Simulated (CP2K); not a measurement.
# Core excitations of hydrogen peroxide

Wanted: line positions and strengths at the O K edge of hydrogen peroxide.

Method: linear-response TDDFT with core-valence separation, all-electron GAPW, in CP2K 2026.2.

## Step 1: The starting structure

Bond lengths: O1–O2 1.454 Å, O1–H3 0.976 Å, O2–H4 0.976 Å. Angles: O1–O2–H4 96.8°, O2–O1–H3 96.8°.

## Step 2: Relaxing the start structure

The start structure is a rough guess, built from the bonding pattern.

run.inp

```
&GLOBAL
  PROJECT mol
  RUN_TYPE GEO_OPT
  PRINT_LEVEL LOW
  PREFERRED_DIAG_LIBRARY SCALAPACK
&END GLOBAL
&MOTION
  &GEO_OPT
    OPTIMIZER BFGS
    MAX_ITER 60
    MAX_FORCE 6.0E-4
    MAX_DR 6.0E-3
    RMS_DR 3.0E-3
  &END GEO_OPT
&END MOTION
&FORCE_EVAL
  &DFT
    BASIS_SET_FILE_NAME BASIS_MOLOPT_UZH
    POTENTIAL_FILE_NAME POTENTIAL_UZH
    CHARGE 0
    &MGRID
      CUTOFF 320
      REL_CUTOFF 40
    &END MGRID
    &SCF
      EPS_SCF 1.0E-6
      MAX_SCF 60
    &END SCF
    &XC
      &XC_FUNCTIONAL PBE
      &END XC_FUNCTIONAL
    &END XC
  &END DFT
  &SUBSYS
    &CELL
      ABC 10 10 10
      PERIODIC XYZ
    &END CELL
    &TOPOLOGY
      &CENTER_COORDINATES
      &END CENTER_COORDINATES
    &END TOPOLOGY
    &COORD
      O    -0.651600    0.203500    0.324800
      O     0.647300    0.210900   -0.328700
      H    -1.143800   -0.222900   -0.402200
      H     1.148100   -0.191600    0.406100
    &END COORD
    &KIND O
      BASIS_SET TZV2P-MOLOPT-PBE-GTH-q6
      POTENTIAL GTH-PBE-q6
    &END KIND
    &KIND H
      BASIS_SET TZV2P-MOLOPT-PBE-GTH-q1
      POTENTIAL GTH-PBE-q1
    &END KIND
  &END SUBSYS
&END FORCE_EVAL
```

Run with:

```
> OMP_NUM_THREADS=2 cp2k.psmp -i run.inp -o run.out
```

Numbers of over 12 decimals in the logs are rounded to 6 here.

Output:

```text
 [... set-up and first SCF ...]
    13 DIIS/Diag.  0.15E-06    0.3     0.00000020       -33.1458091592 -2.10E-12
  *** SCF run converged in    13 steps ***
  Electronic density on regular grids:        -14.0000000688       -0.0000000688
  Core density on regular grids:               13.9999999996       -0.0000000004
  Total charge density on r-space grids:       -0.0000000692
  Total charge density g-space grids:          -0.0000000692
  Overlap energy of the core charge distribution:               3.54785e-08
[...]
Total charge density on r-space grids:        0.0000002439
  Total charge density g-space grids:           0.0000002439
  Overlap energy of the core charge distribution:               3.26019e-08
  Self energy of the core charge distribution:                -85.895941
  Core Hamiltonian energy:                                     24.489176
  Hartree energy:                                              35.892091
  Exchange-correlation energy:                                 -7.633058
  Total energy:                                               -33.147732
 ENERGY| Total FORCE_EVAL ( QS ) energy [hartree]            -33.147732
```

The job ended after 46 s (2 threads of Arm Neoverse V2, shared host; peak memory 0.59 GiB).

The optimisation converged. Bond lengths (Å): O1–O2 1.481, O–H 0.978.

## Step 3: O K edge, PBEh(45%), aug-cc-pVTZ

One atom of each bonding pattern is excited: O1 (bonded to O and H), counted 2 times.

run.inp

```
&GLOBAL
  PROJECT mol
  RUN_TYPE ENERGY
  PRINT_LEVEL LOW
  PREFERRED_DIAG_LIBRARY SCALAPACK
&END GLOBAL
&FORCE_EVAL
  &DFT
    BASIS_SET_FILE_NAME EMSL_BASIS_SETS
    POTENTIAL_FILE_NAME POTENTIAL
    AUTO_BASIS RI_XAS MEDIUM
    CHARGE 0
    &MGRID
      CUTOFF 300
      REL_CUTOFF 50
      NGRIDS 5
    &END MGRID
    &QS
      METHOD GAPW
    &END QS
    &POISSON
      PERIODIC NONE
      PSOLVER WAVELET
    &END POISSON
    &SCF
      SCF_GUESS ATOMIC
      EPS_SCF 1.0E-07
      MAX_SCF 60
    &END SCF
    &XC
      &XC_FUNCTIONAL
        &HYB_GGA_XC_PBEH
          _BETA 0.45
        &END HYB_GGA_XC_PBEH
      &END XC_FUNCTIONAL
      &HF
        FRACTION 0.45
        &MEMORY
          MAX_MEMORY 3000
        &END MEMORY
      &END HF
    &END XC
    &XAS_TDP
      &DONOR_STATES
        DEFINE_EXCITED BY_INDEX
        ATOM_LIST 1
        STATE_TYPES 1s
        N_SEARCH 2
        LOCALIZE
      &END DONOR_STATES
      TAMM_DANCOFF T
      N_EXCITED 30
      GRID O 150 200
      &KERNEL
        RI_REGION 3
        &XC_FUNCTIONAL
          &HYB_GGA_XC_PBEH
            _BETA 0.45
          &END HYB_GGA_XC_PBEH
        &END XC_FUNCTIONAL
        &EXACT_EXCHANGE
          FRACTION 0.45
        &END EXACT_EXCHANGE
      &END KERNEL
    &END XAS_TDP
    &LOCALIZE
    &END LOCALIZE
  &END DFT
  &SUBSYS
    &CELL
      ABC 11 11 11
      PERIODIC NONE
    &END CELL
    &TOPOLOGY
      &CENTER_COORDINATES
      &END CENTER_COORDINATES
    &END TOPOLOGY
    &COORD
      O    -0.688146    0.258861    0.274557
      O     0.686307    0.259307   -0.276283
      H    -1.136938   -0.262999   -0.420543
      H     1.138778   -0.255169    0.422268
    &END COORD
    &KIND O
      BASIS_SET aug-cc-pVTZ
      POTENTIAL ALL
    &END KIND
    &KIND H
      BASIS_SET aug-cc-pVTZ
      POTENTIAL ALL
    &END KIND
  &END SUBSYS
&END FORCE_EVAL
```

Output:

```text
[banner, memory and clock lines left out]
 [... set-up lines ...]
 [... banner ...]
 TOTAL NUMBERS AND MAXIMUM NUMBERS
  Total number of            - Atomic kinds:                                   2
                             - Atoms:                                          4
                             - Shell sets:                                    44
                             - Shells:                                        46
                             - Primitive Cartesian functions:                 66
                             - Cartesian basis functions:                    160
                             - Spherical basis functions:                    138
  Maximum angular momentum of the orbital basis functions:                     3
 SCF PARAMETERS         Density guess:                                    ATOMIC
                        max_scf:                                              60
                        max_scf_history:                                       0
                        max_diis:                                              4
                        eps_scf:                                        1.00E-07
                        eps_scf_history:                                0.00E+00
                        eps_diis:                                       1.00E-01
                        eps_eigval:                                     1.00E-05
                        level_shift [a.u.]:                             0.000000
                        Mixing method:                           DIRECT_P_MIXING
                        No outer SCF
 Extrapolation method: initial_guess
 Number of electrons:                                                         18
 Number of occupied orbitals:                                                  9
 Number of molecular orbitals:                                                 9
 Number of orbital functions:                                                138
 Number of independent orbital functions:                                    138
 SCF WAVEFUNCTION OPTIMIZATION
  Step     Update method      Time    Convergence         Total energy    Change
     1 P_Mix/Diag. 0.40E+00    4.2     0.20057639      -151.4462489775 -1.51E+02
     2 P_Mix/Diag. 0.40E+00    1.1     0.11544042      -151.3958653451  5.04E-02
     3 P_Mix/Diag. 0.40E+00    1.1     0.06898619      -151.3961883312 -3.23E-04
     4 DIIS/Diag.  0.98E-02    1.1     0.04947636      -151.4085818114 -1.24E-02
     5 DIIS/Diag.  0.42E-02    1.1     0.00291120      -151.4455694813 -3.70E-02
     6 DIIS/Diag.  0.13E-01    1.1     0.00444743      -151.4453170054  2.52E-04
     7 DIIS/Diag.  0.94E-03    1.1     0.00031967      -151.4456033814 -2.86E-04
     8 DIIS/Diag.  0.33E-03    1.1     0.00011085      -151.4456038122 -4.31E-07
     9 DIIS/Diag.  0.24E-04    1.1     0.00000845      -151.4456038840 -7.18E-08
    10 DIIS/Diag.  0.78E-05    1.1     0.00000353      -151.4456038846 -6.14E-10
    11 DIIS/Diag.  0.46E-05    1.1     0.00000124      -151.4456038847 -9.18E-11
    12 DIIS/Diag.  0.41E-05    1.1     0.00000066      -151.4456038847 -4.09E-12
    13 DIIS/Diag.  0.69E-06    1.1     0.00000009      -151.4456038847 -5.43E-12
  *** SCF run converged in    13 steps ***
  Electronic density on regular grids:        -13.8354819841        4.1645180159
  Core density on regular grids:               18.0000000000       -0.0000000000
  Hard and soft densities (Lebedev):          -70.6647630483      -66.5002455725
  Total Rho_soft + Rho1_hard - Rho1_soft      -17.9999994599
  Total charge density (r-space):               0.0000005401
  Total Rho_soft + Rho0_soft (g-space):         0.0000003907
  Overlap energy of the core charge distribution:               5.46127e-08
  Self energy of the core charge distribution:               -148.641188
  Core Hamiltonian energy:                                    -12.137805
  Hartree energy:                                              41.811017
  Exchange-correlation energy:                                 -4.335131
  Hartree-Fock Exchange energy:                                -7.665177
  GAPW| Exc from hard and soft atomic rho1:                    -5.649439
  GAPW| local Eh = 1 center integrals:                        -14.827881
  Total energy:                                              -151.445604
  !===========================================================================!
  !                              XAS TDP                                      !
  !    Starting TDDFPT driven X-rays absorption spectroscopy calculations     !
  !===========================================================================!
  # Create and initialize the XAS_TDP environment
 LOCALIZE| The spread relative to a set of orbitals is computed
 LOCALIZE| Orbitals to be localized: Those with index between          1 and        2
 LOCALIZE| Spread defined by the Berry phase operator
 LOCALIZE| Optimal unitary transformation generated by Jacobi algorithm
  XAS_TDP| Reference calculation: Restricted Closed-Shell Kohn-Sham
  XAS_TDP| Tamm-Dancoff Approximation (TDA): On
  XAS_TDP| Transition Dipole Representation: VELOCITY
  XAS_TDP| EPS_PGF_XAS: 1.0E-05 (= EPS_PGF_ORB)
  XAS_TDP| EPS_FILTER: 1.0E-10
  XAS_TDP| Radial Grid(s) Info: Kind,  na,  nr
                                   O, 150, 200
  XAS_TDP| RI Region's Radius:  3.00 Ang
  XAS_TDP| XC Kernel Functional(s) used for the kernel:
 [... set-up lines ...]
  XAS_TDP| Exact Exchange Kernel: Yes
  EXACT_EXCHANGE| Scale: 0.450
  EXACT_EXCHANGE| Potential : Coulomb
  EXACT_EXCHANGE| EPS_SCREENING: 1.0E-08
  XAS_TDP| Overlap matrix occupation:  1.00
  # Localizing core orbitals for better identification
    Spread Functional     sum_in -w_i ln(|z_in|^2)    sum_in w_i(1-|z_in|^2)
                          sum_in w_i(1-|z_in|^2)/n
    Initial Spread (Berry) :                 3.9816373235        3.7259044358
                                             1.8629522179
    Localization by iterative Jacobi rotation
    Localization  for spin   1 converged in      1 iterations
    Spread Functional     sum_in -w_i ln(|z_in|^2)    sum_in w_i(1-|z_in|^2)
                          sum_in w_i(1-|z_in|^2)/n
    Total Spread (Berry) :                   0.1070340121        0.1069468348
                                             0.0534734174
  # Diagonalize localized MOs wrt the KS matrix in the subspace of each excited
    atom for better donor state identification.
  # Assign the relevant subset of the    2  lowest energy MOs to excited atoms
                    Associated    Associated        Distance to   MO spread (Ang^2)
  Spin  MO index    atom index     atom kind    MO center (Ang)   -w_i ln(|z_ij|^2)
     1         1             1             O          1.675E-04           1.499E-02
  # Integrating the xc kernel on the atomic grids ...
      Excited atom, natoms in RI_REGION:
                 1                    4
  # Computing the RI 3-center Coulomb integrals ...
  # Computing the RI 3-center Exchange integrals for batch    1(/   1) of 1 atoms of kind: O
  # Start of calculations for donor state of type 1s for atom   1 of kind O
    The following localized MO(s) have been associated with the donor state(s)
    based on the overlap with the components of a minimal STO basis:
                                             Spin   MO index     overlap(sum)
                                                1          1          0.99889
    The next best overlap for spin 1 is 0.00000 for MO with index    1
    Mulliken population analysis retricted to the associated MO(s) yields:
                                                  Spin  MO index     charge
                                                     1         1      0.999
    Calculations done:
    First singlet XAS excitation energy (eV):                527.517603
  !===========================================================================!
  !     End of TDDFPT driven X-rays absorption spectroscopy calculations      !
  !===========================================================================!
 ENERGY| Total FORCE_EVAL ( QS ) energy [hartree]           -151.445604
```

It took 22 s on 2 threads; peak memory 1.4 GiB; 38 s of CPU time.

138 basis functions. The leading line of an atom is its first one with 35 % of the strongest within 2.5 eV of its lowest line over the strength cut. The first lines with a strength over 0.0015, states within 0.01 eV together:

```csv
atom,energy (eV),states,"strength, one atom"
"O1 (bonded to O and H), 2 alike",527.52,1,0.0672
,531.27,1,0.0204
,533.04,1,0.0055
,534.25,1,0.0098
,534.68,1,0.0078
,535.01,1,0.0040
,536.09,1,0.0017
```

On this uncorrected scale the thresholds (GW2X ionisation energy less its shift, from the run below) lie at O1 534.6 eV; lines above them are discretised continuum.

Broadened with Gaussians of full width 0.5 eV, alike atoms added (oscillator strength per eV; rows of zeros left out):

```
E (eV)    sum
527.00  0.013
527.25  0.114
527.50  0.250
527.75  0.139
528.00  0.020
528.25  0.001
530.75  0.004
531.00  0.034
531.25  0.076
531.50  0.043
531.75  0.006
532.50  0.001
532.75  0.008
533.00  0.020
533.25  0.012
533.50  0.002
533.75  0.002
534.00  0.019
534.25  0.040
534.50  0.040
534.75  0.037
535.00  0.025
535.25  0.010
535.50  0.006
535.75  0.006
536.00  0.007
536.25  0.007
536.50  0.009
536.75  0.012
537.00  0.008
537.25  0.005
537.50  0.002
538.75  0.002
539.00  0.015
539.25  0.037
539.50  0.027
539.75  0.013
540.00  0.014
540.25  0.015
540.50  0.012
540.75  0.015
541.00  0.018
541.25  0.007
```

## Step 4: GW2X correction, O K edge

Changed: GW2X switched on. The orbitals of the earlier run with this functional and basis are copied in, so most of the SCF is skipped.

run.inp: that of step 3 with these lines changed.

```diff
@@ -25,3 +25,3 @@
     &SCF
-      SCF_GUESS ATOMIC
+      SCF_GUESS RESTART
       EPS_SCF 1.0E-07
@@ -64,2 +64,4 @@
       &END KERNEL
+      &GW2X
+      &END GW2X
     &END XAS_TDP
```

Output:

```text
 [... SCF ...]
 Total energy:                                              -151.445604
 [...]
  # Start of calculations for donor state of type 1s for atom   1 of kind O
    The following localized MO(s) have been associated with the donor state(s)
    based on the overlap with the components of a minimal STO basis:
                                             Spin   MO index     overlap(sum)
                                                1          1          0.99889
    The next best overlap for spin 1 is 0.00000 for MO with index    1
    Mulliken population analysis retricted to the associated MO(s) yields:
                                                  Spin  MO index     charge
                                                     1         1      0.999
    - GW2X correction for donor MO with spin  1 and MO index    1:
                             iteration                convergence (eV)
                                     1                       17.912341
                                     2                        4.508089
                                     3                        0.101022
                                     4                        0.000042
      Final GW2X shift for this donor MO (eV):   3.982239
    Calculations done:
    First singlet XAS excitation energy (eV):                531.499837
    Ionization potentials for XPS (GW2X):                    538.562268
  !===========================================================================!
  !     End of TDDFPT driven X-rays absorption spectroscopy calculations      !
  !===========================================================================!
 ENERGY| Total FORCE_EVAL ( QS ) energy [hartree]           -150.829585
```

Elapsed: 10 s, on 2 threads; peak memory 1.4 GiB; 17 s of CPU time.

The closing ENERGY line (-150.830 Ha) differs from the SCF total energy (-151.446 Ha); it is printed after the GW2X step and isn't used here.

Against PBEh(45%) in aug-cc-pVTZ, the leading line moves by +3.98 eV, to 531.50 eV.

```csv
atom,GW2X shift (eV),core ionisation energy (eV),leading line (eV),term value (eV)
O1,3.98,538.56,531.50,7.06
```

## Step 5: Another functional, O K edge

Changed: functional from PBEh(45%) to PBE.

run.inp: that of step 3 with these lines changed.

```diff
@@ -31,12 +31,5 @@
       &XC_FUNCTIONAL
-        &HYB_GGA_XC_PBEH
-          _BETA 0.45
-        &END HYB_GGA_XC_PBEH
+        &PBE
+        &END PBE
       &END XC_FUNCTIONAL
-      &HF
-        FRACTION 0.45
-        &MEMORY
-          MAX_MEMORY 3000
-        &END MEMORY
-      &END HF
     &END XC
@@ -56,9 +49,5 @@
         &XC_FUNCTIONAL
-          &HYB_GGA_XC_PBEH
-            _BETA 0.45
-          &END HYB_GGA_XC_PBEH
+          &PBE
+          &END PBE
         &END XC_FUNCTIONAL
-        &EXACT_EXCHANGE
-          FRACTION 0.45
-        &END EXACT_EXCHANGE
       &END KERNEL
```

Output:

```text
 [... SCF ...]
 Total energy:                                              -151.464554
 [...]
  # Start of calculations for donor state of type 1s for atom   1 of kind O
    The following localized MO(s) have been associated with the donor state(s)
    based on the overlap with the components of a minimal STO basis:
                                             Spin   MO index     overlap(sum)
                                                1          1          0.99879
    The next best overlap for spin 1 is 0.00000 for MO with index    1
    Mulliken population analysis retricted to the associated MO(s) yields:
                                                  Spin  MO index     charge
                                                     1         1      0.999
    Calculations done:
    First singlet XAS excitation energy (eV):                510.965661
  !===========================================================================!
  !     End of TDDFPT driven X-rays absorption spectroscopy calculations      !
  !===========================================================================!
 ENERGY| Total FORCE_EVAL ( QS ) energy [hartree]           -151.464554
```

Elapsed: 16 s, on 2 threads; peak memory 0.93 GiB; 26 s of CPU time.

Against PBEh(45%) in aug-cc-pVTZ, the leading line moves by -16.55 eV, to 510.97 eV; the strength of O1's goes from 0.0672 to 0.0302. The next line of O1 over the strength cut lies 0.42 eV higher, against 3.75.

## Step 6: Another basis, O K edge

Changed: basis from aug-cc-pVTZ to 6-311G**.

run.inp: that of step 3 with these lines changed.

```diff
@@ -84,3 +84,3 @@
     &KIND O
-      BASIS_SET aug-cc-pVTZ
+      BASIS_SET 6-311G**
       POTENTIAL ALL
@@ -88,3 +88,3 @@
     &KIND H
-      BASIS_SET aug-cc-pVTZ
+      BASIS_SET 6-311G**
       POTENTIAL ALL
```

Output:

```text
 [... SCF ...]
 Total energy:                                              -151.420951
 [...]
  # Start of calculations for donor state of type 1s for atom   1 of kind O
    The following localized MO(s) have been associated with the donor state(s)
    based on the overlap with the components of a minimal STO basis:
                                             Spin   MO index     overlap(sum)
                                                1          1          0.99946
    The next best overlap for spin 1 is 0.00000 for MO with index    1
    Mulliken population analysis retricted to the associated MO(s) yields:
                                                  Spin  MO index     charge
                                                     1         1      1.000
    Calculations done:
    First singlet XAS excitation energy (eV):                527.202724
  !===========================================================================!
  !     End of TDDFPT driven X-rays absorption spectroscopy calculations      !
  !===========================================================================!
 ENERGY| Total FORCE_EVAL ( QS ) energy [hartree]           -151.420951
```

It took 12 s on 2 threads; peak memory 0.98 GiB.

Against PBEh(45%) in aug-cc-pVTZ, the leading line moves by -0.32 eV, to 527.20 eV. The next line of O1 over the strength cut lies 3.98 eV higher, against 3.75.

```csv
atom,energy (eV),states,"strength, one atom"
"O1 (bonded to O and H), 2 alike",527.20,1,0.0680
,531.18,1,0.0274
,533.83,1,0.0042
,540.43,1,0.0185
```

(Continued in part 2 of 2.)

[Banner, clock and machine lines of the logs are left out without a mark of their own.]

[Logs are printed without paths, hosts, clocks, repeated set-up lines and the standing remarks that a program may print on its own settings, such as how far it seeks lower states.]

[Hosts, paths, dates, database ids (printed as entryN), source tags and the programs' standing remarks are cut or masked in the printed files.]
